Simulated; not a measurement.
# λ, α²F and ρ(T) of LiRe2 in the C11b ordering, part 3 of 4

Each step names its level of theory.

So far, coupling constant λ: step 7 (resistivity: q 2×2×2, k 6×6×6, scattering 8×8×8) 1.12; step 8 (k-mesh 8×8×8, scattering mesh 12×12×12) 0.771. Also resistivity at 300 K (μΩ cm): step 7 38.8; step 8 27.2.

The structure was built from a prototype and need not be the compound's stable phase.

### Step 10. Coupling and resistivity: mass of Re set to 195.517 u, PBEsol at its own relaxed cell

Level of this step: DFT PBEsol, scalar-relativistic, plane waves, PAW.

The functional sets the lattice constant, the bands and the force constants.

File input.yaml:

```yaml
crystal:
  lattice:
    - [3.0892397883, 0.0, -1.5928e-06]
    - [0.0, 3.0892397883, -1.5928e-06]
    - [1.5446220678, 1.5446220678, 4.2155865021]
  atoms:
    - { symbol: Li, position: [0.0, 0.0, 0.0] }
    - { symbol: Re, position: [0.671762041, 0.671762041, 0.6564759181] }
    - { symbol: Re, position: [0.328237959, 0.328237959, 0.3435240819] }
kpoints:
  mp_grid: { grid: [6, 6, 6] }
hamiltonian:
  xc: pbesol
scf:
  occupations: { method: methfessel_paxton, width: 0.2 }
output:
  eigenvalues: true
phonons:
  method: dfpt
  qmesh: [2, 2, 2]
  temperatures: { t_max: 1000, t_step: 50 }
  qpath:
    path:
      - [[0.0, 0.0, 0.0], [0.5, 0.5, 0.5], [0.5, 0.5, 0.75], [0.5, 0.0, 0.5], [0.0, 0.0, 0.0], [0.0, 0.0, 0.5], [0.43287305, 0.0, 0.71643653]]
      - [[0.56712695, 0.0, 0.28356347], [0.0, 0.0, 0.0]]
      - [[0.5, 0.5, 0.5], [0.56712695, 0.43287305, 0.5]]
      - [[0.43287305, 0.43287305, 0.93287305], [0.0, 0.0, 0.5]]
    npoints: 10
  electrical_resistivity:
    mesh: [8, 8, 8]
    temperatures: [20.0, 50.0, 77.0, 100.0, 150.0, 200.0, 300.0, 400.0, 600.0, 800.0]
  electron_occupations: "off"
  masses: [{ species: Re, mass: 195.517 }]
```

Started as:

```
$ dft run input.yaml --threads 4 --pin off --max-ram 8192MiB --backend cpu --events-out ev --progress --plain --runs-dir out
```

Numbers of over 12 decimals in the logs are rounded to 6 here.

The log of the run:

```text
[...]
Crystal: 3 atoms, lattice volume = 40.231 Å³
Basis set: ecut = 420 eV, 795 PW (Γ), exchange–correlation on 64×64×64 points (8 copies of the dense FFT grid, shifted against one another)
Bands: 21, of which v1, the nominal top of the filled ones, is band 17 counted from 1 (16 counted from 0)
Symmetry: 16 space group operations
k-points: 30 of 216
[...]
SCF iter   1: F=—  HF=-21676.522692 eV  |F-HF|=—  |Δ(HF+E_count)|=         —  Δρ=9.91e-3  dr2=1.65e-2  ethr=1.77e-3  ⟨swp⟩=4.9  Hψ=2558  notcnv=0
[...]
SCF iter   9: F=-21676.519620 eV  HF=-21676.519620 eV  |F-HF|=7.28e-12  |Δ(HF+E_count)|=  1.46e-11  S|Δr|=    0.00e0  Δρ=5.28e-8  dr2=9.14e-13  ethr=1.00e-12  ⟨swp⟩=5.3  Hψ=2500  notcnv=0
SCF 1 converged in 9 iterations: F = -21676.519620 eV  dr2 = 9.14e-13
[...]
SCF iter   1: F=—  HF=-21676.522692 eV  |F-HF|=—  |Δ(HF+E_count)|=         —  Δρ=9.91e-3  dr2=1.65e-2  ethr=1.77e-3  ⟨swp⟩=4.9  Hψ=2558  notcnv=0
[...]
SCF iter   9: F=-21676.519620 eV  HF=-21676.519620 eV  |F-HF|=7.28e-12  |Δ(HF+E_count)|=  1.46e-11  S|Δr|=    0.00e0  Δρ=5.24e-8  dr2=8.91e-13  ethr=1.00e-12  ⟨swp⟩=2.8  Hψ=1291  notcnv=0
SCF 2 converged in 9 iterations: F = -21676.519620 eV  dr2 = 8.91e-13
[...]
SCF converged after 9 iterations
[...]
Free energy (F): -21676.519620 eV
[...]
Internal energy: -21676.516240 eV  (E = F + TS)
E sigma→0 (E₀):  -21676.518775 eV
Entropy (-TS):   -0.003380 eV (-1.127 meV/atom)
Fermi energy:    17.976338 eV
[...]
--- Band table (eV; the first three rows and the last of 30) ---
  k-point 0: bands = [... 13 lower, 16.6766, 17.3947, 17.3947, 17.5014, 18.2266, 18.2266, 21.6804, 24.3041]
  k-point 1: bands = [... 13 lower, 16.7006, 17.0350, 17.0350, 17.6756, 18.7692, 18.7692, 21.6227, 22.5542]
  k-point 2: bands = [... 13 lower, 16.6564, 16.6564, 16.7499, 18.0288, 19.5975, 19.5975, 21.5070, 21.6615]
  k-point 29: bands = [... 13 lower, 16.1280, 17.2211, 17.8005, 20.2706, 20.4129, 20.4936, 20.5855, 21.9762]
[...]
ASR residual: 3.750e-5 → 0.000e0 eV/Å²; symmetrization residual: 6.855e-7 eV/Å²
  ASR residual per site (eV/Å²): 1.62e-5 3.75e-5 3.75e-5
  Γ frequencies (cm⁻¹): 0.00 0.00 0.00 124.02 124.02 132.82 491.80 491.80 558.84
--- Phonons (arbitrary-q DFPT): 4 irreducible q on the 2×2×2 mesh ---
[...]
interpolated dispersion: 94 rows × 9 modes
[...]
--- Electrical resistivity: potentials and phonons of a 2×2×2 supercell ---
[...]
at the Fermi level of each mesh (of a tensor a third of its trace):
[...]
8×8×8                     1.2158              5.6150    1.4227    1.2386          10.237
          4×4×4                     0.9210              3.2674    1.0512    0.9683          11.099
  resistivity on the deck's mesh, µΩ·cm:
[...]
20.00     3.4214e-1              no     2.6413e-1     2.6413e-1     4.9816e-1       5.5772e-1         3.6837e-1
     50.00      4.1507e0              no      3.1959e0      3.1959e0      6.0603e0        4.9014e0          4.3264e0
     77.00      8.8338e0              no      6.8414e0      6.8414e0      1.2819e1        9.7900e0          9.1841e0
    100.00      1.2845e1              no      9.9751e0      9.9751e0      1.8586e1        1.3952e1          1.3345e1
    150.00      2.1240e1              no      1.6544e1      1.6544e1      3.0633e1        2.2748e1          2.2044e1
    200.00      2.9347e1              no      2.2896e1      2.2896e1      4.2249e1        3.1309e1          3.0436e1
    300.00      4.5131e1              no      3.5291e1      3.5291e1      6.4813e1        4.8063e1          4.6766e1
    400.00      6.0533e1              no      4.7419e1      4.7419e1      8.6761e1        6.4549e1          6.2696e1
    600.00      9.0190e1              no      7.0853e1      7.0853e1      1.2886e2        9.7113e1          9.3360e1
    800.00      1.1797e2              no      9.2878e1      9.2878e1      1.6814e2        1.2917e2          1.2207e2
[...]
Hall coefficient in a weak field at 20 K (a third of the trace): 2.310e-10 m³/C (how far it moves between the two finest meshes is not known); by each state's relaxation time: 2.294e-10 m³/C; by a constant relaxation time: 5.981e-11 m³/C
[...]
vibrations of 8 cells: unjudged by the run; compare a larger repeat
[...]
```

Run time: 50 s. Hardware: 4 threads of Arm Neoverse V2, shared host; peak memory 0.61 GiB.

Numbers from this step:

| Quantity | Value |
| --- | --- |
| zero point energy | 0.1380 eV/cell |
| highest frequency, solved or plainly interpolated | 558.8 cm⁻¹ |
| Debye temperature (second moment) | 579 K |
| resistivity at 300 K | 45.13 μΩ cm, mean of the axes |
| coupling constant λ | 1.423 |
| density of states at the Fermi level | 1.216 states/eV a spin and cell |
| log mean phonon energy ħω_log | 10.24 meV |
| transport coupling constant λ_tr | 1.198, 1.198, 1.32 (xx, yy, zz) |
| Drude plasma energy | 5.997, 5.997, 4.76 eV (xx, yy, zz) |
| resistivity times mean free path | 6.976, 6.976, 11.15 × 10⁻¹⁶ Ω m² (xx, yy, zz) |
| second-moment phonon energy ħω₂ | 14.36 meV, from the broadened α²F curve |

The Eliashberg function α²F has structure finer than the step of the table below, so its rows give means over 2.5 meV, whole bins alone (the curve runs from 0.271 to 69.0 meV). Peaks (meV: height): α²F 7.31: 0.772, 11.64: 0.502, 16.51: 0.933, 20.30: 0.551, 60.90: 0.411, 68.47: 0.279; α²F tr 7.31: 0.693, 11.64: 0.443, 16.51: 0.835, 19.22: 0.523, 60.90: 0.534, 68.47: 0.355.

Eliashberg function α²F against phonon energy; means over each step:

```tsv
phonon energy (meV)	α²F	α²F tr
2.5	0.00140	0.00104
5.0	0.220	0.175
7.5	0.625	0.545
10.0	0.408	0.359
12.5	0.400	0.338
15.0	0.302	0.232
17.5	0.551	0.494
20.0	0.507	0.484
22.5	0.103	0.102
25.0	0	0
27.5	0	0
30.0	0	0
32.5	0	0
35.0	0	0
37.5	0	0
40.0	0	0
42.5	0	0
45.0	0	0
47.5	0	0
50.0	0	0
52.5	0	0
55.0	0	0
57.5	0	0
60.0	0.162	0.206
62.5	0.0154	0.0201
65.0	0	0
67.5	0.0613	0.0789
```

Resistivity, by row:

```tsv
T (K)	ρ_xx (μΩ cm)	ρ_yy	ρ_zz	ρ by Ziman's lowest order, mean	ρ by relaxation times, mean	within 2 % of the coarser mesh
20	0.2641	0.2641	0.4982	0.5577	0.3684	no
50	3.196	3.196	6.06	4.901	4.326	no
77	6.841	6.841	12.82	9.79	9.184	no
100	9.975	9.975	18.59	13.95	13.34	no
150	16.54	16.54	30.63	22.75	22.04	no
200	22.9	22.9	42.25	31.31	30.44	no
300	35.29	35.29	64.81	48.06	46.77	no
400	47.42	47.42	86.76	64.55	62.7	no
600	70.85	70.85	128.9	97.11	93.36	no
800	92.88	92.88	168.1	129.2	122.1	no
```

By its own test the run is not converged in the mesh. λ = 1.42 and 45.1 μΩ cm at 300 K, against 1.12 and 38.8 in the run with q 2×2×2, k 6×6×6, scattering 8×8×8 (+27.4 % and +16.4 %). N(E_F) moves by +6.5 % and the coupling-weighted phonon energy by -7.2 %; λ goes as N/ω², which would give +23.6 % if the matrix elements stayed. The run's own test puts 247 % between its two finest meshes on the component of the resistivity at 300 K that moves most. By the run's own test λ moves by 26 % between its two finest scattering meshes.

### Step 11. Electron–phonon run: mass of Re set to 176.897 u

In the harmonic theory a mass change moves the frequencies and leaves λ of an element unchanged.

This step: DFT PBE, scalar-relativistic, plane waves, PAW.

File input.yaml:

```yaml
crystal:
  lattice:
    - [3.123095137, 0.0, -1.6103e-06]
    - [0.0, 3.123095137, -1.6103e-06]
    - [1.5615497665, 1.5615497665, 4.2629030529]
  atoms:
    - { symbol: Li, position: [0.0, 0.0, 0.0] }
    - { symbol: Re, position: [0.6729436127, 0.6729436127, 0.6541127745] }
    - { symbol: Re, position: [0.3270563873, 0.3270563873, 0.3458872255] }
kpoints:
  mp_grid: { grid: [6, 6, 6] }
hamiltonian:
  xc: pbe
scf:
  occupations: { method: methfessel_paxton, width: 0.2 }
output:
  eigenvalues: true
phonons:
  method: dfpt
  qmesh: [2, 2, 2]
  temperatures: { t_max: 1000, t_step: 50 }
  qpath:
    path:
      - [[0.0, 0.0, 0.0], [0.5, 0.5, 0.5], [0.5, 0.5, 0.75], [0.5, 0.0, 0.5], [0.0, 0.0, 0.0], [0.0, 0.0, 0.5], [0.43290824, 0.0, 0.71645412]]
      - [[0.56709176, 0.0, 0.28354588], [0.0, 0.0, 0.0]]
      - [[0.5, 0.5, 0.5], [0.56709176, 0.43290824, 0.5]]
      - [[0.43290824, 0.43290824, 0.93290824], [0.0, 0.0, 0.5]]
    npoints: 10
  electrical_resistivity:
    mesh: [8, 8, 8]
    temperatures: [20.0, 50.0, 77.0, 100.0, 150.0, 200.0, 300.0, 400.0, 600.0, 800.0]
  electron_occupations: "off"
  masses: [{ species: Re, mass: 176.897 }]
```

The log of the run:

```text
[...]
Crystal: 3 atoms, lattice volume = 41.579 Å³
Basis set: ecut = 420 eV, 795 PW (Γ), exchange–correlation on 72×72×72 points (8 copies of the dense FFT grid, shifted against one another)
Bands: 21, of which v1, the nominal top of the filled ones, is band 17 counted from 1 (16 counted from 0)
Symmetry: 16 space group operations
k-points: 30 of 216
[...]
SCF iter   1: F=—  HF=-21940.009339 eV  |F-HF|=—  |Δ(HF+E_count)|=         —  Δρ=9.00e-3  dr2=1.35e-2  ethr=1.77e-3  ⟨swp⟩=4.8  Hψ=2484  notcnv=0
[...]
SCF iter   9: F=-21940.009406 eV  HF=-21940.009406 eV  |F-HF|=1.09e-11  |Δ(HF+E_count)|=    0.00e0  S|Δr|=    0.00e0  Δρ=6.29e-8  dr2=2.50e-12  ethr=1.00e-12  ⟨swp⟩=5.2  Hψ=2497  notcnv=0
SCF 1 converged in 9 iterations: F = -21940.009406 eV  dr2 = 2.50e-12
[...]
SCF iter   1: F=—  HF=-21940.009339 eV  |F-HF|=—  |Δ(HF+E_count)|=         —  Δρ=9.00e-3  dr2=1.35e-2  ethr=1.77e-3  ⟨swp⟩=4.8  Hψ=2484  notcnv=0
[...]
SCF iter   9: F=-21940.009406 eV  HF=-21940.009406 eV  |F-HF|=7.28e-12  |Δ(HF+E_count)|=    0.00e0  S|Δr|=    0.00e0  Δρ=6.27e-8  dr2=2.52e-12  ethr=1.00e-12  ⟨swp⟩=2.3  Hψ=1254  notcnv=0
SCF 2 converged in 9 iterations: F = -21940.009406 eV  dr2 = 2.52e-12
[...]
SCF converged after 9 iterations
[...]
Free energy (F): -21940.009406 eV
[...]
Internal energy: -21940.008768 eV  (E = F + TS)
E sigma→0 (E₀):  -21940.009246 eV
Entropy (-TS):   -0.000638 eV (-0.213 meV/atom)
Fermi energy:    17.439808 eV
[...]
--- Band table (eV; the first three rows and the last of 30) ---
  k-point 0: bands = [... 13 lower, 16.0810, 16.8522, 16.8522, 17.1009, 17.6794, 17.6794, 21.0189, 23.4542]
  k-point 1: bands = [... 13 lower, 16.1024, 16.5322, 16.5322, 17.2619, 18.1708, 18.1708, 20.9673, 21.8062]
  k-point 2: bands = [... 13 lower, 16.1462, 16.1872, 16.1872, 17.5882, 18.9328, 18.9328, 20.8639, 20.9005]
  k-point 29: bands = [... 13 lower, 15.6247, 16.6593, 17.2452, 19.5953, 19.6864, 19.8288, 19.9103, 21.2563]
[...]
ASR residual: 3.467e-5 → 0.000e0 eV/Å²; symmetrization residual: 8.508e-7 eV/Å²
  ASR residual per site (eV/Å²): 2.83e-5 3.47e-5 3.47e-5
  Γ frequencies (cm⁻¹): 0.00 0.00 0.00 139.21 139.21 153.97 471.58 471.58 543.34
--- Phonons (arbitrary-q DFPT): 4 irreducible q on the 2×2×2 mesh ---
[...]
interpolated dispersion: 94 rows × 9 modes
[...]
--- Electrical resistivity: potentials and phonons of a 2×2×2 supercell ---
[...]
at the Fermi level of each mesh (of a tensor a third of its trace):
[...]
8×8×8                     1.1418              5.5118    1.1168    0.9817          11.968
          4×4×4                     0.8797              3.2870    0.8211    0.7301          13.036
  resistivity on the deck's mesh, µΩ·cm:
[...]
20.00     1.7727e-1              no     1.3132e-1     1.3132e-1     2.6919e-1       3.0918e-1         1.8630e-1
     50.00      3.0202e0              no      2.3043e0      2.3043e0      4.4522e0        3.6178e0          3.1078e0
     77.00      6.9236e0              no      5.3621e0      5.3621e0      1.0047e1        7.6999e0          7.1303e0
    100.00      1.0384e1              no      8.0914e0      8.0914e0      1.4968e1        1.1272e1          1.0700e1
    150.00      1.7751e1              no      1.3914e1      1.3914e1      2.5423e1        1.8925e1          1.8290e1
    200.00      2.4894e1              no      1.9564e1      1.9564e1      3.5556e1        2.6396e1          2.5640e1
    300.00      3.8727e1              no      3.0509e1      3.0509e1      5.5161e1        4.0954e1          3.9859e1
    400.00      5.2185e1              no      4.1180e1      4.1180e1      7.4194e1        5.5232e1          5.3687e1
    600.00      7.8310e1              no      6.1948e1      6.1948e1      1.1103e2        8.3510e1          8.0510e1
    800.00      1.0320e2              no      8.1758e1      8.1758e1      1.4609e2        1.1162e2          1.0605e2
[...]
vibrations of 8 cells: unjudged by the run; compare a larger repeat
[...]
```

Elapsed: 57 s, on 4 threads; peak memory 0.62 GiB.

Numbers from this step:

```yaml
volume_per_atom: 13.86 Å³
zero_point_energy: 0.1367 eV/cell
highest_frequency_solved_or_plainly_interpolated: 543.3 cm⁻¹
debye_temperature_second_moment: 564 K
resistivity_at_300_k: 38.73 μΩ cm, mean of the axes
coupling_constant_lambda: 1.117
density_of_states_at_the_fermi_level: 1.142 states/eV a spin and cell
log_mean_phonon_energy_omega_log: 11.97 meV
transport_coupling_constant_lambda_tr: 0.9467, 0.9467, 1.052 (xx, yy, zz)
drude_plasma_energy: 5.875, 5.875, 4.703 eV (xx, yy, zz)
resistivity_times_mean_free_path: 7.353, 7.353, 11.44 × 10⁻¹⁶ Ω m² (xx, yy, zz)
second_moment_phonon_energy_omega: 15.76 meV, from the broadened α²F curve
```

Some points of the scattering mesh along the symmetry lines, up to three branches each (those of largest λ), at most 39 rows; the frequencies are those of the scattering step, which can differ from the solved and plainly interpolated ones; single rows converge slowly. Mode couplings:

```tsv
q1	q2	q3	branch	ħω (meV)	λ_q	half width (meV)
0.5	0.5	0.5	1	7.06	0.381	0.0681
0.5	0.5	0.5	2	7.96	0.961	0.219
0.5	0.5	0.5	3	15.3	0.124	0.104
0.5	0	0.5	1	10.34	0.408	0.156
0.5	0	0.5	2	11.86	0.17	0.0859
0.5	0	0.5	4	15.48	0.123	0.106
0.125	0	0.125	4	17.27	0.392	0.419
0.125	0	0.125	5	18.03	0.377	0.439
0.125	0	0.125	6	19.03	0.293	0.38
0	0	0.375	3	9.87	0.171	0.06
0	0	0.375	4	18.02	0.139	0.162
0	0	0.375	6	23.31	0.144	0.282
0	0	0.5	1	7.88	0.121	0.027
0	0	0.5	3	10.85	0.173	0.0731
0	0	0.5	6	23.9	0.122	0.25
```

By its own test the run is not converged in the mesh. λ = 1.12 and 38.7 μΩ cm at 300 K, against 1.12 and 38.8 in the run with q 2×2×2, k 6×6×6, scattering 8×8×8 (+0.0 % and -0.1 %). By the run's own test λ moves by 26 % between its two finest scattering meshes.

### Step 12. Resistivity: q 3×3×3, k 9×9×9, scattering 16×16×16

The next rung changes the q mesh, which sets the reach of the force constants and couplings; the k mesh of the density and its response; the scattering mesh, which samples the Fermi surface; the phonon self-energy between the q points, now taken in.

input.yaml: that of step 11 with these lines changed.

```diff
@@ -10,3 +10,3 @@
 kpoints:
-  mp_grid: { grid: [6, 6, 6] }
+  mp_grid: { grid: [9, 9, 9] }
 hamiltonian:
@@ -19,3 +19,3 @@
   method: dfpt
-  qmesh: [2, 2, 2]
+  qmesh: [3, 3, 3]
   temperatures: { t_max: 1000, t_step: 50 }
@@ -29,5 +29,3 @@
   electrical_resistivity:
-    mesh: [8, 8, 8]
+    mesh: [16, 16, 16]
     temperatures: [20.0, 50.0, 77.0, 100.0, 150.0, 200.0, 300.0, 400.0, 600.0, 800.0]
-  electron_occupations: "off"
-  masses: [{ species: Re, mass: 176.897 }]
```

The log of the run:

```text
[...]
Crystal: 3 atoms, lattice volume = 41.579 Å³
Basis set: ecut = 420 eV, 795 PW (Γ), exchange–correlation on 72×72×72 points (8 copies of the dense FFT grid, shifted against one another)
Bands: 21, of which v1, the nominal top of the filled ones, is band 17 counted from 1 (16 counted from 0)
Symmetry: 16 space group operations
k-points: 75 of 729
[...]
600.00      6.2602e1              no      5.7229e1      5.7229e1      7.3348e1        6.6629e1          6.3837e1
    800.00      8.3687e1              no      7.5992e1      7.5992e1      9.9077e1        9.0497e1          8.5346e1
[...]
vibrations of 27 cells: unjudged by the run; compare a larger repeat
[...]
at the force constants' own smearing the fine mesh and the k-points of their solves give squared frequencies that differ by 8.1 % of the larger at the most, at (0, 0, 0)
[key lines of the parts left out:]
SCF converged after 8 iterations
Free energy (F): -21940.021563 eV
Fermi energy:    17.473077 eV
```

It took 11 min on 4 threads; peak memory 3.9 GiB.

This step gave:

```
zero point energy                                 : 0.1364 eV/cell
highest frequency, solved or plainly interpolated : 532.7 cm⁻¹
Debye temperature (second moment)                 : 560 K
resistivity at 300 K                              : 30.04 μΩ cm, mean of the axes
coupling constant λ                               : 0.8717
density of states at the Fermi level              : 1.108 states/eV a spin and cell
log mean phonon energy ħω_log                     : 13.59 meV
transport coupling constant λ_tr                  : 0.7838, 0.7838, 0.7891 (xx, yy, zz)
Drude plasma energy                               : 5.609, 5.609, 5.077 eV (xx, yy, zz)
resistivity times mean free path                  : 7.768, 7.768, 9.506 × 10⁻¹⁶ Ω m² (xx, yy, zz)
second-moment phonon energy ħω₂                   : 17.16 meV, from the broadened α²F curve
```

(Part 3 of 4 ends here.)

[Logs are printed without paths, hosts, clocks, repeated set-up lines and the standing remarks that a program may print on its own settings, such as how far it seeks lower states.]

[Hosts, paths, dates, database ids (printed as entryN), source tags and the programs' standing remarks are cut or masked in the printed files.]
